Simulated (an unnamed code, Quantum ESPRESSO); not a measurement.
# Evanescent states of ZrO2, fluorite type, lattice constant set to 5.12 Å, part 2 of 4

Wanted: the complex band structure of ZrO2, fluorite type, lattice constant set to 5.12 Å, as for a tunnel barrier.

Quantum ESPRESSO 7.5; plane-wave DFT, PBE, GBRV ultrasoft pseudopotentials; cross-check by the unnamed code with PAW datasets.

So far. Step 2 (Ground state): The run needed 14 iterations to bring the estimated error under 1e-09 Ry.

## Step 3: Complex band structure

Level of this step: complex band structure by pwcond; plane-wave DFT, PBE, GBRV ultrasoft pseudopotentials (Quantum ESPRESSO).

ikind = 0 solves one period of the crystal for all kz, real and complex, at each energy and k across. ewind and epsproj trim the two-dimensional plane-wave basis; nz1 sets the subslabs.

Input file cbs.in:

```
&inputcond
  outdir = './out'
  prefixl = 'scf'
  band_file = 'cbs'
  ikind = 0
  ewind = 4.0
  epsproj = 1e-05
  nz1 = 7
  energy0 = 6.9
  denergy = -0.23
/
4
  0.00000000 0.00000000 1.00000000
  0.50000000 0.00000000 1.00000000
  0.50000000 0.50000000 1.00000000
  0.25000000 0.00000000 1.00000000
40
```

Run with:

```sh
OMP_NUM_THREADS=1 mpirun -n 2 pwcond.x -in cbs.in > cbs.out
```

The log of the run:

```text
[banner, memory and clock lines left out]
Program PWCOND v.7.5 starts

          URL

     ./out/scf.save/

     IMPORTANT: XC functional enforced from input :
     Exchange-correlation= PBE
                           (   1   4   3   4   0   0   0)
     Any further DFT definition will be discarded
     Please, verify this is what you really want

     Check: negative core charge=   -0.000004

     negative rho (up, down):  1.342E-01 0.000E+00
     Reading collected, re-writing distributed wavefunctions

===== INPUT FILE containing the left lead =====

     GEOMETRY:

     lattice parameter (alat)  =       6.8415  a.u.
     the volume                =     452.8731 (a.u.)^3
     the cross section         =      46.8067 (a.u.)^2
     l of the unit cell        =       1.4142 (alat)
     number of atoms/cell      =            6
     number of atomic types    =            2

     crystal axes: (cart. coord. in units of alat)
               a(1) = (  1.0000  0.0000  0.0000 )
               a(2) = (  0.0000  1.0000  0.0000 )
               a(3) = (  0.0000  0.0000  1.4142 )

   Cartesian axes

     site n.     atom                  positions (alat units)
          1        Zr     tau(  1)=(  0.0000  0.0000  1.4142  )
          2        O      tau(  2)=(  0.5000  0.0000  0.3536  )
          3        O      tau(  3)=(  0.0000  0.5000  0.3536  )
          4        Zr     tau(  4)=(  0.5000  0.5000  0.7071  )
          5        O      tau(  5)=(  0.5000  0.0000  1.0607  )
          6        O      tau(  6)=(  0.0000  0.5000  1.0607  )

     nr1s                      =           27
     nr2s                      =           27
     nr3s                      =           40
     nr1sx                     =           27
     nr2sx                     =           27
     nr3sx                     =           40
     nr1                       =           32
     nr2                       =           32
     nr3                       =           45
     nr1x                      =           32
     nr2x                      =           32
     nr3x                      =           45

 _______________________________
  Radii of nonlocal spheres:

     type       ibeta     ang. mom.          radius (alat units)
       Zr         1         0                    0.3262
       Zr         2         0                    0.3262
       Zr         3         1                    0.3262
       Zr         4         1                    0.3262
       Zr         5         2                    0.3262
       Zr         6         2                    0.3262
       O          1         0                    0.1831
       O          2         0                    0.1831
       O          3         1                    0.1831
       O          4         1                    0.1831
       O          5         2                    0.1831
----- General information -----

----- Complex band structure calculation -----

     nrx                       =           27
     nry                       =           27
     nz1                       =            7

     energy0               =         6.9E+00
     denergy               =        -2.3E-01
     nenergy               =         40
     ecut2d                =         4.0E+01
     ewind                 =         4.0E+00
     epsproj               =         1.0E-05

     number of k_|| points=    4
                       cryst. coord.
        k(    1) = (   0.0000000   0.0000000), wk =   0.2500000
        k(    2) = (   0.5000000   0.0000000), wk =   0.2500000
        k(    3) = (   0.5000000   0.5000000), wk =   0.2500000
        k(    4) = (   0.2500000   0.0000000), wk =   0.2500000
----- Information about left lead -----

     nocros                   =           18
     noins                    =           70
     norb                     =          106
     norbf                    =          106
     nrz                      =           40

      iorb      type   ibeta   ang. mom.   m       position (alat)
        1        1       1        0        1   taunew(   1)=(  0.0000  0.0000  0.0000)
        2        1       2        0        1   taunew(   2)=(  0.0000  0.0000  0.0000)
        3        1       3        1        1   taunew(   3)=(  0.0000  0.0000  0.0000)
        4        1       3        1        2   taunew(   4)=(  0.0000  0.0000  0.0000)
        5        1       3        1        3   taunew(   5)=(  0.0000  0.0000  0.0000)
        6        1       4        1        1   taunew(   6)=(  0.0000  0.0000  0.0000)
        7        1       4        1        2   taunew(   7)=(  0.0000  0.0000  0.0000)
        8        1       4        1        3   taunew(   8)=(  0.0000  0.0000  0.0000)
        9        1       5        2        1   taunew(   9)=(  0.0000  0.0000  0.0000)
       10        1       5        2        2   taunew(  10)=(  0.0000  0.0000  0.0000)
       11        1       5        2        3   taunew(  11)=(  0.0000  0.0000  0.0000)
       12        1       5        2        4   taunew(  12)=(  0.0000  0.0000  0.0000)
       13        1       5        2        5   taunew(  13)=(  0.0000  0.0000  0.0000)
       14        1       6        2        1   taunew(  14)=(  0.0000  0.0000  0.0000)
       15        1       6        2        2   taunew(  15)=(  0.0000  0.0000  0.0000)
       16        1       6        2        3   taunew(  16)=(  0.0000  0.0000  0.0000)
       17        1       6        2        4   taunew(  17)=(  0.0000  0.0000  0.0000)
       18        1       6        2        5   taunew(  18)=(  0.0000  0.0000  0.0000)
       19        2       1        0        1   taunew(  19)=(  0.5000  0.0000  0.3536)
       20        2       2        0        1   taunew(  20)=(  0.5000  0.0000  0.3536)
       21        2       3        1        1   taunew(  21)=(  0.5000  0.0000  0.3536)
       22        2       3        1        2   taunew(  22)=(  0.5000  0.0000  0.3536)
       23        2       3        1        3   taunew(  23)=(  0.5000  0.0000  0.3536)
       24        2       4        1        1   taunew(  24)=(  0.5000  0.0000  0.3536)
       25        2       4        1        2   taunew(  25)=(  0.5000  0.0000  0.3536)
       26        2       4        1        3   taunew(  26)=(  0.5000  0.0000  0.3536)
       27        2       5        2        1   taunew(  27)=(  0.5000  0.0000  0.3536)
       28        2       5        2        2   taunew(  28)=(  0.5000  0.0000  0.3536)
       29        2       5        2        3   taunew(  29)=(  0.5000  0.0000  0.3536)
       30        2       5        2        4   taunew(  30)=(  0.5000  0.0000  0.3536)
       31        2       5        2        5   taunew(  31)=(  0.5000  0.0000  0.3536)
[...]
36        2       3        1        3   taunew(  36)=(  0.0000  0.5000  0.3536)
       37        2       4        1        1   taunew(  37)=(  0.0000  0.5000  0.3536)
       38        2       4        1        2   taunew(  38)=(  0.0000  0.5000  0.3536)
       39        2       4        1        3   taunew(  39)=(  0.0000  0.5000  0.3536)
       40        2       5        2        1   taunew(  40)=(  0.0000  0.5000  0.3536)
       41        2       5        2        2   taunew(  41)=(  0.0000  0.5000  0.3536)
       42        2       5        2        3   taunew(  42)=(  0.0000  0.5000  0.3536)
       43        2       5        2        4   taunew(  43)=(  0.0000  0.5000  0.3536)
       44        2       5        2        5   taunew(  44)=(  0.0000  0.5000  0.3536)
       45        1       1        0        1   taunew(  45)=(  0.5000  0.5000  0.7071)
       46        1       2        0        1   taunew(  46)=(  0.5000  0.5000  0.7071)
       47        1       3        1        1   taunew(  47)=(  0.5000  0.5000  0.7071)
       48        1       3        1        2   taunew(  48)=(  0.5000  0.5000  0.7071)
       49        1       3        1        3   taunew(  49)=(  0.5000  0.5000  0.7071)
       50        1       4        1        1   taunew(  50)=(  0.5000  0.5000  0.7071)
       51        1       4        1        2   taunew(  51)=(  0.5000  0.5000  0.7071)
       52        1       4        1        3   taunew(  52)=(  0.5000  0.5000  0.7071)
       53        1       5        2        1   taunew(  53)=(  0.5000  0.5000  0.7071)
       54        1       5        2        2   taunew(  54)=(  0.5000  0.5000  0.7071)
       55        1       5        2        3   taunew(  55)=(  0.5000  0.5000  0.7071)
       56        1       5        2        4   taunew(  56)=(  0.5000  0.5000  0.7071)
       57        1       5        2        5   taunew(  57)=(  0.5000  0.5000  0.7071)
       58        1       6        2        1   taunew(  58)=(  0.5000  0.5000  0.7071)
       59        1       6        2        2   taunew(  59)=(  0.5000  0.5000  0.7071)
       60        1       6        2        3   taunew(  60)=(  0.5000  0.5000  0.7071)
       61        1       6        2        4   taunew(  61)=(  0.5000  0.5000  0.7071)
       62        1       6        2        5   taunew(  62)=(  0.5000  0.5000  0.7071)
       63        2       1        0        1   taunew(  63)=(  0.5000  0.0000  1.0607)
       64        2       2        0        1   taunew(  64)=(  0.5000  0.0000  1.0607)
       65        2       3        1        1   taunew(  65)=(  0.5000  0.0000  1.0607)
       66        2       3        1        2   taunew(  66)=(  0.5000  0.0000  1.0607)
       67        2       3        1        3   taunew(  67)=(  0.5000  0.0000  1.0607)
       68        2       4        1        1   taunew(  68)=(  0.5000  0.0000  1.0607)
       69        2       4        1        2   taunew(  69)=(  0.5000  0.0000  1.0607)
       70        2       4        1        3   taunew(  70)=(  0.5000  0.0000  1.0607)
       71        2       5        2        1   taunew(  71)=(  0.5000  0.0000  1.0607)
       72        2       5        2        2   taunew(  72)=(  0.5000  0.0000  1.0607)
       73        2       5        2        3   taunew(  73)=(  0.5000  0.0000  1.0607)
       74        2       5        2        4   taunew(  74)=(  0.5000  0.0000  1.0607)
       75        2       5        2        5   taunew(  75)=(  0.5000  0.0000  1.0607)
       76        2       1        0        1   taunew(  76)=(  0.0000  0.5000  1.0607)
       77        2       2        0        1   taunew(  77)=(  0.0000  0.5000  1.0607)
       78        2       3        1        1   taunew(  78)=(  0.0000  0.5000  1.0607)
       79        2       3        1        2   taunew(  79)=(  0.0000  0.5000  1.0607)
       80        2       3        1        3   taunew(  80)=(  0.0000  0.5000  1.0607)
       81        2       4        1        1   taunew(  81)=(  0.0000  0.5000  1.0607)
       82        2       4        1        2   taunew(  82)=(  0.0000  0.5000  1.0607)
       83        2       4        1        3   taunew(  83)=(  0.0000  0.5000  1.0607)
       84        2       5        2        1   taunew(  84)=(  0.0000  0.5000  1.0607)
       85        2       5        2        2   taunew(  85)=(  0.0000  0.5000  1.0607)
       86        2       5        2        3   taunew(  86)=(  0.0000  0.5000  1.0607)
       87        2       5        2        4   taunew(  87)=(  0.0000  0.5000  1.0607)
       88        2       5        2        5   taunew(  88)=(  0.0000  0.5000  1.0607)
       89        1       1        0        1   taunew(  89)=(  0.0000  0.0000  1.4142)
       90        1       2        0        1   taunew(  90)=(  0.0000  0.0000  1.4142)
       91        1       3        1        1   taunew(  91)=(  0.0000  0.0000  1.4142)
       92        1       3        1        2   taunew(  92)=(  0.0000  0.0000  1.4142)
       93        1       3        1        3   taunew(  93)=(  0.0000  0.0000  1.4142)
       94        1       4        1        1   taunew(  94)=(  0.0000  0.0000  1.4142)
       95        1       4        1        2   taunew(  95)=(  0.0000  0.0000  1.4142)
       96        1       4        1        3   taunew(  96)=(  0.0000  0.0000  1.4142)
       97        1       5        2        1   taunew(  97)=(  0.0000  0.0000  1.4142)
       98        1       5        2        2   taunew(  98)=(  0.0000  0.0000  1.4142)
       99        1       5        2        3   taunew(  99)=(  0.0000  0.0000  1.4142)
      100        1       5        2        4   taunew( 100)=(  0.0000  0.0000  1.4142)
      101        1       5        2        5   taunew( 101)=(  0.0000  0.0000  1.4142)
      102        1       6        2        1   taunew( 102)=(  0.0000  0.0000  1.4142)
      103        1       6        2        2   taunew( 103)=(  0.0000  0.0000  1.4142)
      104        1       6        2        3   taunew( 104)=(  0.0000  0.0000  1.4142)
      105        1       6        2        4   taunew( 105)=(  0.0000  0.0000  1.4142)
      106        1       6        2        5   taunew( 106)=(  0.0000  0.0000  1.4142)
 ngper, shell number =          145          23
 ngper, n2d =          145         128
---  E-Ef =    6.9000000  k =    0.0000000   0.0000000
---  ie =          1  ik =          1
 Nchannels of the left tip =            2
 Right moving states:
   k1(2pi/a)   k2(2pi/a)   E-Ef (eV)
   0.1925236   0.0000000   6.9000000
   0.3084599   0.0000000   6.9000000
 Left moving states:
   k1(2pi/a)   k2(2pi/a)   E-Ef (eV)
  -0.1925238   0.0000000   6.9000000
  -0.3084599   0.0000000   6.9000000

---  E-Ef =    6.6700000  k =    0.0000000   0.0000000
---  ie =          2  ik =          1
 Nchannels of the left tip =            2
 Right moving states:
   k1(2pi/a)   k2(2pi/a)   E-Ef (eV)
   0.1283207   0.0000000   6.6700000
   0.2687147   0.0000000   6.6700000
 Left moving states:
   k1(2pi/a)   k2(2pi/a)   E-Ef (eV)
  -0.1283209   0.0000000   6.6700000
  -0.2687147   0.0000000   6.6700000
[... further energies and points left out ...]
---  E-Ef =   -1.8400000  k =    0.2500000   0.0000000
---  ie =         39  ik =          4
 Nchannels of the left tip =            3
 Right moving states:
   k1(2pi/a)   k2(2pi/a)   E-Ef (eV)
   0.1552891   0.0000000  -1.8400000
  -0.3053000  -0.0000000  -1.8400000
  -0.3652989  -0.0000000  -1.8400000
 Left moving states:
   k1(2pi/a)   k2(2pi/a)   E-Ef (eV)
  -0.1552891   0.0000000  -1.8400000
   0.3053000  -0.0000000  -1.8400000
   0.3652989  -0.0000000  -1.8400000

---  E-Ef =   -2.0700000  k =    0.2500000   0.0000000
---  ie =         40  ik =          4
 Nchannels of the left tip =            3
 Right moving states:
   k1(2pi/a)   k2(2pi/a)   E-Ef (eV)
   0.0735482   0.0000000  -2.0700000
  -0.3440308  -0.0000000  -2.0700000
  -0.4024684  -0.0000000  -2.0700000
 Left moving states:
   k1(2pi/a)   k2(2pi/a)   E-Ef (eV)
  -0.0735482   0.0000000  -2.0700000
   0.3440308  -0.0000000  -2.0700000
   0.4024683   0.0000000  -2.0700000

Note: The following floating-point exceptions are signalling: IEEE_UNDERFLOW_FLAG
Note: The following floating-point exceptions are signalling: IEEE_UNDERFLOW_FLAG
```

Numbers from this step:

* peak of the smallest κ at the zone centre: 0.27 Å⁻¹
* energy of the peak at the zone centre: 1.61 eV
* peak of the smallest κ at (1/2, 0): 0.474 Å⁻¹
* peak of the smallest κ at (1/2, 1/2): 0.538 Å⁻¹
* peak of the smallest κ at (1/4, 0): 0.331 Å⁻¹

K across = (0, 0) in the cell's reciprocal vectors; values within 0.0025 1/Å of each other count once, columns are sorted by size at each energy, a dash where no further value was kept. Im kz of the slowest decaying states against energy, zero at the highest filled level of the SCF mesh:

```
energy (eV)  decay 1 (Å⁻¹)  decay 2 (Å⁻¹)  decay 3 (Å⁻¹)
      -2.07          0.217          0.855           1.04
      -1.61          0.127          0.775           1.02
      -1.15          0.661          0.986           1.12
      -0.69          0.437          0.954           1.08
      -0.46          0.064          0.146          0.936
       0.00          0.011          0.171          0.463
       0.46          0.175          0.221           0.56
       0.92          0.236          0.251          0.619
       1.38          0.267          0.275          0.658
       1.84           0.27            0.3          0.684
       2.30          0.258          0.316          0.638
       2.53          0.244           0.32          0.597
       2.99          0.183          0.323          0.415
       3.45          0.319          0.333          0.589
       3.91          0.305          0.518           0.71
       4.37          0.255          0.281          0.454
       4.83          0.241          0.252          0.377
       5.29          0.175          0.341          0.435
       5.52          0.117          0.309          0.453
       5.98          0.229          0.476          0.576
       6.44          0.057          0.487          0.545
       6.90          0.443          0.491          0.669
```

K across = (0, 0) in the cell's reciprocal vectors. Re kz of states that move upwards against energy, zero at the highest filled level of the SCF mesh:

| energy (eV) | channel 1 (Å⁻¹) | channel 2 (Å⁻¹) | channel 3 (Å⁻¹) | channel 4 (Å⁻¹) |
| --- | --- | --- | --- | --- |
| -2.07 | -0.470 | -0.366 | - | - |
| -1.61 | -0.397 | -0.293 | - | - |
| -1.15 | -0.322 | -0.212 | 0.245 | 0.245 |
| -0.69 | -0.239 | -0.103 | 0.499 | 0.499 |
| -0.23 | -0.132 | - | - | - |
| 0.00 | - | - | - | - |
| 0.23 | - | - | - | - |
| 0.69 | - | - | - | - |
| 1.15 | - | - | - | - |
| 1.61 | - | - | - | - |
| 2.07 | - | - | - | - |
| 2.53 | - | - | - | - |
| 2.76 | - | - | - | - |
| 3.22 | - | - | - | - |
| 3.68 | 0.262 | 0.464 | - | - |
| 4.14 | -0.482 | - | - | - |
| 4.60 | -0.134 | - | - | - |
| 5.06 | - | - | - | - |
| 5.52 | - | - | - | - |
| 5.98 | 0.164 | - | - | - |
| 6.44 | 0.280 | - | - | - |
| 6.90 | 0.236 | 0.379 | - | - |

K across = (1/2, 0) in the cell's reciprocal vectors; values within 0.0025 1/Å of each other count once, columns are sorted by size at each energy, a dash where no further value was kept. Im kz of the slowest decaying states against energy, zero at the highest filled level of the SCF mesh:

| energy (eV) | decay 1 (Å⁻¹) | decay 2 (Å⁻¹) | decay 3 (Å⁻¹) |
| --- | --- | --- | --- |
| -2.07 | 0.141 | 1.19 | 1.92 |
| -1.84 | 0.12 | 0.203 | 1.17 |
| -1.38 | 0.21 | 0.411 | 1.13 |
| -1.15 | 0.281 | 0.471 | 1.11 |
| -0.92 | 0.33 | 0.518 | 1.10 |
| -0.46 | 0.164 | 0.396 | 0.586 |
| -0.23 | 0.256 | 0.419 | 0.611 |
| 0.00 | 0.317 | 0.437 | 0.63 |
| 0.46 | 0.4 | 0.461 | 0.657 |
| 0.69 | 0.431 | 0.468 | 0.664 |
| 0.92 | 0.457 | 0.473 | 0.669 |
| 1.38 | 0.473 | 0.499 | 0.668 |
| 1.61 | 0.47 | 0.515 | 0.664 |
| 1.84 | 0.463 | 0.528 | 0.658 |
| 2.30 | 0.441 | 0.538 | 0.645 |
| 2.53 | 0.424 | 0.531 | 0.643 |
| 2.99 | 0.376 | 0.48 | 0.651 |
| 3.22 | 0.341 | 0.433 | 0.66 |
| 3.45 | 0.293 | 0.358 | 0.624 |
| 3.91 | 0.069 | 0.451 | 0.696 |
| 4.14 | 0.394 | 0.71 | 1.49 |
| 4.37 | 0.424 | 0.725 | 1.47 |
| 4.83 | 0.218 | 0.42 | 0.755 |
| 5.06 | 0.293 | 0.401 | 0.769 |
| 5.29 | 0.344 | 0.372 | 0.782 |
| 5.75 | 0.262 | 0.409 | 0.806 |
| 5.98 | 0.225 | 0.431 | 0.815 |
| 6.21 | 0.326 | 0.446 | 0.824 |
| 6.67 | 0.033 | 0.376 | 0.462 |
| 6.90 | 0.384 | 0.46 | 0.841 |

K across = (1/2, 1/2) in the cell's reciprocal vectors; values within 0.0025 1/Å of each other count once, columns are sorted by size at each energy, a dash where no further value was kept. Im kz of the slowest decaying states against energy, zero at the highest filled level of the SCF mesh:

```
energy (eV)  decay 1 (Å⁻¹)  decay 2 (Å⁻¹)  decay 3 (Å⁻¹)
      -2.07          0.379          0.701           1.54
      -1.61          0.375          0.435              -
      -1.15          0.321          0.352          0.475
      -0.69          0.407          0.473          0.503
      -0.46          0.348          0.514          0.526
       0.00           0.01          0.023          0.529
       0.46          0.505          0.537          0.674
       0.92          0.537          0.636          0.726
       1.38           0.53          0.712          0.771
       1.84          0.512          0.761          0.809
       2.30          0.483          0.793          0.841
       2.53          0.461          0.804          0.856
       2.99          0.398          0.819          0.882
       3.45          0.276          0.825          0.839
       3.91           0.73          0.822          0.921
       4.37          0.566          0.812          0.926
       4.83          0.393          0.792          0.841
       5.29          0.535          0.726          0.763
       5.52          0.428          0.573          0.743
       5.98          0.623          0.689          0.948
       6.44          0.603          0.654          0.944
       6.90          0.425          0.674          0.938
```

(Part 2 of 4 ends here.)

[Logs are printed without paths, hosts, clocks, repeated set-up lines and the standing remarks that a program may print on its own settings, such as how far it seeks lower states.]

[Hosts, paths, dates, database ids (printed as entryN), source tags and the programs' standing remarks are cut or masked in the printed files.]

[Maps of the electrostatic potential energy from the unnamed code leave out the sawtooth potential of an applied field or a dipole correction, so their vacuum need not be flat; planar profiles and work functions include it.]
